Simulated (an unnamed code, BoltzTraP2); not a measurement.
**RbAgBr2 (invented, alpha-NaFeO2 type): band edges, effective masses and transport**

How do electrons and holes move in RbAgBr2 (invented, alpha-NaFeO2 type)? Find the band edges, their curvature and the transport coefficients against doping.

Main program and level: unnamed code; DFT LDA, scalar-relativistic, plane waves, PAW.

This is a report of a sequence of runs, with most program output left out.

**1. The structure**

The structure is trigonal, space group R-3m (No. 166). Conventional cell: a = 4.660 Å, b = 4.660 Å, c = 22.828 Å, α = 90.00°, β = 90.00°, γ = 120.00°. Nearest to Rb lie 6 Br at 3.29 to 3.30 Å. Nearest to Ag lie 6 Br at 3.29 to 3.30 Å. Nearest to Br lie 3 Ag at 3.29 to 3.30 Å and 3 Rb at 3.29 to 3.30 Å. Farther neighbours and most contacts between anions are not listed.

**2. A first look on a coarse mesh**

A coarse mesh with broad smearing shows cheaply whether there is a gap and how far the cell is from rest. The later settings follow from it.

input.yaml reads:

```yaml
crystal:
  lattice:
    - [2.329917, 1.345178, 7.609477]
    - [-2.329917, 1.345178, 7.609477]
    - [0.0, -2.690356, 7.609477]
  atoms:
    - { symbol: Rb, position: [1.0, 0.0, 0.0] }
    - { symbol: Ag, position: [0.5, 0.5, 0.5] }
    - { symbol: Br, position: [0.25, 0.25, 0.25] }
    - { symbol: Br, position: [0.75, 0.75, 0.75] }
kpoints:
  mp_grid: { grid: [6, 6, 6] }
hamiltonian:
  xc: lda
scf:
  occupations: { method: gaussian, width: 0.1 }
output:
  forces: true
  stress: true
  eigenvalues: true
```

Command:

```console
dft run input.yaml --threads 2 --pin off --max-ram 5120MiB --backend cpu --events-out ev --progress --plain --runs-dir out
```

It took 1.1 s on 2 threads of AMD EPYC 9R45, shared host; peak memory 0.47 GiB.

This step gave:

```
free energy                         : -16019.3885 eV
pressure                            : -3.938 GPa
energy per atom                     : -4004.8471 eV
volume per atom                     : 35.77 Å³
VBM k                               : -0.5, -0.5, -0.5
CBM k                               : 0, 0, 0
gap on the ground-state mesh        : 1.931 eV
direct gap on the ground-state mesh : 2.162 eV
```

Force by atom:

```csv
atom,x (eV/Å),y (eV/Å),z (eV/Å),size
Rb1,0.000,0.000,0.000,0.000
Ag2,0.000,0.000,0.000,0.000
Br3,0.000,0.000,-0.942,0.942
Br4,0.000,0.000,0.942,0.942
```

The cell starts stretched (-3.9 GPa), and the mesh shows a gap of 1.93 eV.

**3. Rough relaxation**

The start is far from rest, so a rough relaxation on the coarse mesh comes first.

input.yaml, as its differences from that of step 2:

```diff
@@ -20 +20,6 @@
   eigenvalues: true
+relax:
+  adjacent_minimum: "off"
+  f_tol: 0.05
+  max_steps: 80
+  cell: { stress_tol: 0.5 }
```

Run time: 6.6 s. Hardware: 2 threads; peak memory 0.49 GiB; 13 s of CPU time.

Relaxation path:

```csv
step,energy less that of the first step (eV),largest force component (eV/Å),pressure (GPa),volume (Å³)
1,0.0000,0.9416,-3.94,143.10
2,-0.5998,0.6901,-3.77,131.75
3,-1.0324,0.1103,-1.54,117.31
4,-1.0493,0.2170,0.86,109.97
5,-1.0615,0.0383,0.05,111.67
6*,-1.0581,0.0382,0.05,111.67
```

Relaxation steps marked * repeat the geometry before them on a plane-wave basis chosen anew for their cell, so energy and pressure can jump there.

Forces are held to the 12 operations that the run works with; a distortion that breaks them can't arise in this run.

```csv
"conventional cell, symmetrised",before,after,change
a (Å),4.660,4.282,-8.1 %
b (Å),4.660,4.282,-8.1 %
c (Å),22.828,21.093,-7.6 %
volume (Å³/atom),35.77,27.92,-22.0 %
```

The atoms that moved most (Å, as changes of fractional coordinates times the final cell):

```csv
atom,dx,dy,dz,length
Br3,0.000,0.000,-0.366,0.366
Br4,0.000,0.000,0.366,0.366
```

The relaxed structure:

```xyz
4
Lattice="2.1412 1.2362 7.0310 -2.1412 1.2362 7.0310 0.0000 -2.4724 7.0310" Properties=species:S:1:pos:R:3 pbc="T T T"
Rb    2.1412    1.2362    7.0310
Ag    0.0000    0.0000   10.5465
Br    0.0000    0.0000    4.9076
Br    0.0000    0.0000   16.1853
```

This step gave:

| Item | Value |
| --- | --- |
| free energy | -16020.4466 eV |
| pressure | 0.04581 GPa |
| energy per atom | -4005.1117 eV |
| volume per atom | 27.92 Å³ |
| gap on the ground-state mesh | 1.947 eV |
| direct gap on the ground-state mesh | 2.110 eV |

The relaxation ends with a largest force component of 0.038 eV/Å and a pressure of 0.05 GPa.

**4. Relaxing the structure**

Band edges move by tens of meV for each per cent of volume, so cell and ions are relaxed before anything is read from the bands.

input.yaml reads:

```yaml
crystal:
  lattice:
    - [2.1411969382, 1.2362206286, 7.0309772037]
    - [-2.1411969382, 1.2362206286, 7.0309772037]
    - [0.0, -2.4724412573, 7.0309772037]
  atoms:
    - { symbol: Rb, position: [1.0, 0.0, 0.0] }
    - { symbol: Ag, position: [0.5, 0.5, 0.5] }
    - { symbol: Br, position: [0.2326656261, 0.2326656261, 0.2326656261] }
    - { symbol: Br, position: [0.7673343739, 0.7673343739, 0.7673343739] }
kpoints:
  mp_grid: { grid: [9, 9, 9] }
hamiltonian:
  xc: lda
scf:
  occupations: { method: gaussian, width: 0.02 }
output:
  forces: true
  stress: true
  eigenvalues: true
relax:
  adjacent_minimum: "off"
  f_tol: 0.005
  max_steps: 80
  cell: { stress_tol: 0.05 }
```

It took 8 s on 2 threads; peak memory 0.57 GiB.

Step by step:

```csv
step,energy less that of the first step (eV),largest force component (eV/Å),pressure (GPa),volume (Å³)
1,0.0000,0.0384,0.04,111.67
2,-0.0003,0.0139,0.04,111.80
3,-0.0003,0.0008,0.01,111.86
4*,-0.0004,0.0008,0.01,111.86
```

Relaxation steps marked * repeat the geometry before them on a plane-wave basis chosen anew for their cell, so energy and pressure can jump there.

The run keeps the 12 symmetry operations that it works with, so distortions that break them were not tested.

```csv
"conventional cell, symmetrised",before,after,change
a (Å),4.282,4.287,+0.1 %
b (Å),4.282,4.287,+0.1 %
c (Å),21.093,21.082,-0.0 %
volume (Å³/atom),27.92,27.96,+0.2 %
```

The relaxed structure:

```xyz
4
Lattice="2.1436 1.2376 7.0275 -2.1436 1.2376 7.0275 0.0000 -2.4752 7.0275" Properties=species:S:1:pos:R:3 pbc="T T T"
Rb    2.1436    1.2376    7.0275
Ag    0.0000    0.0000   10.5412
Br    0.0000    0.0000    4.8966
Br    0.0000    0.0000   16.1858
```

This step gave:

```
free energy                         : -16020.4473 eV
pressure                            : 0.01333 GPa
energy per atom                     : -4005.1118 eV
volume per atom                     : 27.96 Å³
VBM k                               : 0.4444, 0.4444, 0.4444
gap on the ground-state mesh        : 1.939 eV
direct gap on the ground-state mesh : 2.094 eV
```

The cell grew by 0.2 % in volume. From the first step to the last the energy fell by 0.000 eV, across changes of basis, and the largest move was 0.009 Å (Br4 and 1 other atom alike).

**5. Tight relaxation**

The runs that follow take small differences, which need a base closer to rest than an ordinary relaxation gives.

input.yaml reads:

```yaml
crystal:
  lattice:
    - [2.1435778074, 1.2375952241, 7.0274800379]
    - [-2.1435778074, 1.2375952241, 7.0274800379]
    - [0.0, -2.4751904482, 7.0274800379]
  atoms:
    - { symbol: Rb, position: [1.0, 0.0, 0.0] }
    - { symbol: Ag, position: [0.5, 0.5, 0.5] }
    - { symbol: Br, position: [0.2322598203, 0.2322598203, 0.2322598203] }
    - { symbol: Br, position: [0.7677401797, 0.7677401797, 0.7677401797] }
kpoints:
  mp_grid: { grid: [9, 9, 9] }
hamiltonian:
  xc: lda
scf:
  occupations: { method: fixed }
output:
  forces: true
  stress: true
  eigenvalues: true
relax:
  adjacent_minimum: "off"
  f_tol: 0.001
  max_steps: 60
  cell: { stress_tol: 0.01 }
```

Elapsed: 6.3 s, on 2 threads; peak memory 0.57 GiB; 12 s of CPU time.

Little changed from the start: no atom moved by 0.005 Å and no cell edge by 0.1 %.

Numbers from this step:

```yaml
pressure: 8.91e-5 GPa
volume_per_atom: 27.97 Å³
```

**6. Bands over the whole zone**

Transport needs the bands over the whole zone. They are solved at fixed density on 18×18×18 points, with empty bands.

input.yaml reads:

```yaml
crystal:
  lattice:
    - [2.1439487859, 1.2378094087, 7.0274466578]
    - [-2.1439487859, 1.2378094087, 7.0274466578]
    - [0.0, -2.4756188173, 7.0274466578]
  atoms:
    - { symbol: Rb, position: [1.0, 0.0, 0.0] }
    - { symbol: Ag, position: [0.5, 0.5, 0.5] }
    - { symbol: Br, position: [0.2322672203, 0.2322672203, 0.2322672203] }
    - { symbol: Br, position: [0.7677327797, 0.7677327797, 0.7677327797] }
kpoints:
  mp_grid: { grid: [9, 9, 9] }
  band_path:
    path:
      - [[0.0, 0.0, 0.0], [0.5, 0.5, 0.5], [0.81264997, 0.18735003, 0.5]]
      - [[0.5, -0.18735003, 0.18735003], [0.5, 0.0, 0.0], [0.0, 0.0, 0.0], [0.34367502, -0.34367502, 0.0]]
      - [[0.65632498, 0.0, 0.34367502], [0.5, 0.0, 0.5], [0.0, 0.0, 0.0]]
    npoints: 8
hamiltonian:
  xc: lda
scf:
  occupations: { method: gaussian, width: 0.01 }
  n_extra_bands: 10
output:
  eigenvalues: true
  boltztrap: { nscf_kmesh: [18, 18, 18] }
checkpoint:
  read: start.run
  write: ck
  compress: false
  write_wavefunctions: false
  write_every: 100000
```

The job ended after 12 s (2 threads; peak memory 1.1 GiB; 23 s of CPU time).

The electronic bands at the labelled points (eV, zero at the Fermi level of the run; v1 is the highest filled band, c1 the lowest empty one):

```csv
point,v4,v3,v2,v1,c1,c2,c3,c4
Γ,-2.42,-2.15,-1.12,-1.12,0.97,3.47,4.35,5.70
halfway,-2.51,-2.49,-1.04,-1.04,1.53,3.30,4.03,5.63
T,-2.58,-2.58,-0.96,-0.96,2.29,3.04,3.57,5.40
halfway,-2.52,-2.45,-1.59,-1.14,2.96,3.75,4.56,4.72
H2,-2.73,-2.65,-1.41,-1.27,3.65,4.55,4.59,6.17
jump to H0,-2.73,-2.65,-1.41,-1.27,3.65,4.55,4.59,6.17
halfway,-2.82,-2.60,-1.38,-1.36,3.45,4.04,5.29,5.48
L,-3.04,-2.89,-1.32,-1.00,3.31,3.35,4.88,6.07
halfway,-2.56,-2.41,-1.58,-1.11,2.56,3.80,4.39,5.51
Γ,-2.42,-2.15,-1.12,-1.12,0.97,3.47,4.35,5.70
halfway,-2.64,-2.30,-1.44,-1.40,2.94,4.05,4.32,5.18
S0,-2.69,-2.68,-1.45,-1.28,3.64,4.58,4.67,5.97
jump to S2,-2.69,-2.68,-1.45,-1.28,3.64,4.58,4.67,5.97
halfway,-2.80,-2.71,-1.43,-1.17,3.22,3.79,4.34,6.30
F,-2.92,-2.72,-1.48,-1.16,2.79,3.45,4.03,7.11
halfway,-2.59,-2.55,-1.37,-1.06,2.75,3.56,4.21,5.61
Γ,-2.42,-2.15,-1.12,-1.12,0.97,3.47,4.35,5.70
```

The path shows an indirect gap of 1.94 eV (valence top at T, conduction bottom at Γ). The least direct gap is 2.09 eV.

**7. Effective masses**

The curvature is taken from levels at small steps around each extremum, in 13 directions and at two step lengths.

input.yaml, the sections that differ from step 6:

```yaml
kpoints:
  mp_grid: { grid: [9, 9, 9] }
output:
  eigenvalues: true
  eigenstates:
    kpoints:
      - [0.0, 0.0, 0.0]
      - [0.00272976, -0.00272976, 0.0]
      - [0.001576028, 0.001576028, -0.003152056]
      - [0.008947623, 0.008947623, 0.008947623]
      - [0.003044652, -0.000815812, -0.00222884]
      - [0.000815812, -0.003044652, 0.00222884]
      - [0.008257157, 0.004396693, 0.006326925]
      - [-0.004396693, -0.008257157, -0.006326925]
      [... 151 more points cut here ...]
# crystal, hamiltonian, scf, checkpoint: as in step 6
```

Wall time 4.6 s (2 threads); peak memory 0.58 GiB; 8.9 s of CPU time.

This step gave:

| Item | Value |
| --- | --- |
| gap | 1.935 eV |
| least direct gap at the extrema | 2.094 eV |

Principal masses from central differences at 0.008 and 0.03 1/Å; none where several bands meet, where no mass tensor could be fitted or where the gap at the point is too small for a parabola. Band extrema:

```csv
band,point,k1,k2,k3,valleys in the zone,degeneracy,E - E_VBM (eV),direct gap there (eV),m1 (m_e),m2 (m_e),m3 (m_e),DOS mass of one valley (m_e),conductivity mass (m_e),non-parabolicity (1/eV)
conduction,Γ,0,0,0,1,1,1.935,2.094,0.257,0.257,0.282,0.265,0.265,-
valence,T,-0.5,-0.5,-0.5,1,2,0,3.255,-,-,-,-,-,-
valence,L,0,0,-0.5,3,1,-0.0398,4.316,0.496,1.58,7.7,1.82,1.08,-
```

Cartesian directions of the cell. Directional masses, by row:

```csv
band,point,branch from the edge,offset from the edge (eV),m along 100 (m_e),m along 010 (m_e),m along 001 (m_e),m along 110 (m_e),m along 101 (m_e),m along 011 (m_e),m along 111 (m_e)
conduction,Γ,1,0,0.257,0.257,0.282,0.257,0.269,0.269,0.265
valence,T,1,0,1.6,1.6,2.11,1.6,2.31,1.11,3.24
valence,T,2,0,0.397,0.398,2.11,0.398,0.623,0.877,0.476
valence,L,1,0,0.495,3.43,2.11,0.868,0.807,1.62,0.927
```

The band alignment (eV, zero at the valence-band maximum):

```csv
,energy (eV)
conduction Γ,1.94
valence T,0.00
valence T,0.00
valence L,-0.04
```

The refined gap is 1.935 eV, 4 meV under the value on the ground-state mesh, which misses an extremum.

(Part 1 of 2 ends here.)

[Launcher and loader lines and one remark on files are left out of these logs.]

[Logs are printed without paths, hosts, clocks, repeated set-up lines and the standing remarks that a program may print on its own settings, such as how far it seeks lower states.]

[Hosts, paths, dates, database ids (printed as entryN), source tags and the programs' standing remarks are cut or masked in the printed files.]
